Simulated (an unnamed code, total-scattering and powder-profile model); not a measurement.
## Cell from a noisy scan: CdFe2Bi2

Simulated profile: kinematic lines, pseudo-Voigt shape with a Gaussian part from the instrument and a Lorentzian part 0.9λ/(D cos θ) + 4ε tan θ from the sample; no absorption or asymmetry.

Set-up: Cu Kα1+Kα2 X-rays, λ = 1.5406 Å (Kα1); 10° to 80° in steps of 0.02°; instrument width H² = U tan²θ + V tan θ + W with U = 0.00467, V = -0.00443, W = 0.00819 deg²; strongest peak 10000 counts, Poisson noise, background 0.5 % of it at low angle. The phase is pure CdFe2Bi2. The structure is made up (other elements in a known structure type) and was relaxed with DFT (PBE) in that symmetry; it need not be stable. Peaks picked from the smoothed scan:

```tsv
2θ (°)	height	FWHM (°)
18.704	10.5	0.181
25.992	16.6	0.203
28.241	3.5	0.170
29.259	100.0	0.213
34.956	24.7	0.240
36.458	20.1	0.236
37.924	19.9	0.326
41.268	25.1	0.265
42.222	11.2	0.240
46.704	13.7	0.295
47.929	1.6	0.270
52.502	12.9	0.318
53.611	7.9	0.309
56.238	1.7	0.365
59.775	11.3	0.348
61.224	14.4	0.365
64.650	5.1	0.382
66.592	8.7	0.393
69.557	3.7	0.485
70.728	2.0	0.360
73.769	1.0	0.466
77.369	2.7	0.476
```

Picked widths are read at half the prominence, so those of peaks with close neighbours or at the end of the range are artefacts. Each line has a Kα2 partner, which isn't picked apart here.

Q: What cell do the peaks give, and how far can it be trusted?

On tetragonal axes (1/d² = (h² + k²)/a² + l²/c²) the peaks free of neighbours at other d are 18.704° = 004, 25.992° = 101, 28.241° = 006, 29.259° = 103, 34.956° = 105, 36.458° = 110, 41.268° = 114, 42.222° = 107, 46.704° = 116, 52.502° = 200, 53.611° = 118, 56.238° = 204, 64.650° = 215, 66.592° = 208, 70.728° = 1 1 12, 77.369° = 220. Least squares on the picked positions gives a = 3.4837 Å, c = 18.9657 Å, r.m.s. 0.0235° in 2θ. The other picked peaks are weak, overlap or lie at the end of the range, and are left out of the fit. Where Kα1 and Kα2 aren't resolved the maximum lies above the Kα1 position, which biases the cell low.

The simulation used a = 3.4844 Å, c = 18.9711 Å in I4/mmm, with crystallites of 100 nm and microstrain 0.001; 28 lines above 0.2 % of the strongest lie in the range and 22 maxima were picked. The fitted edges miss the true ones by up to 0.0053 Å.

All indices obey h+k+l=2n, so the lattice is body-centred (I). The space group sets no further condition on zones or rows. Absences alone leave I4, I-4, I4/m, I422, I4mm, I-4m2, I-42m and I4/mmm; intensities must choose among them.

Run time: 4.1 min on 4 threads of Arm Neoverse V2, shared host (unnamed code, cell relaxation, PBE, spin-polarised, CdFe2Bi2, 5 atoms, k-mesh 7×7×7, cutoff 420 eV).

[Logs are printed without paths, hosts, clocks, repeated set-up lines and the standing remarks that a program may print on its own settings, such as how far it seeks lower states.]

[A formula made up here can match a known compound.]
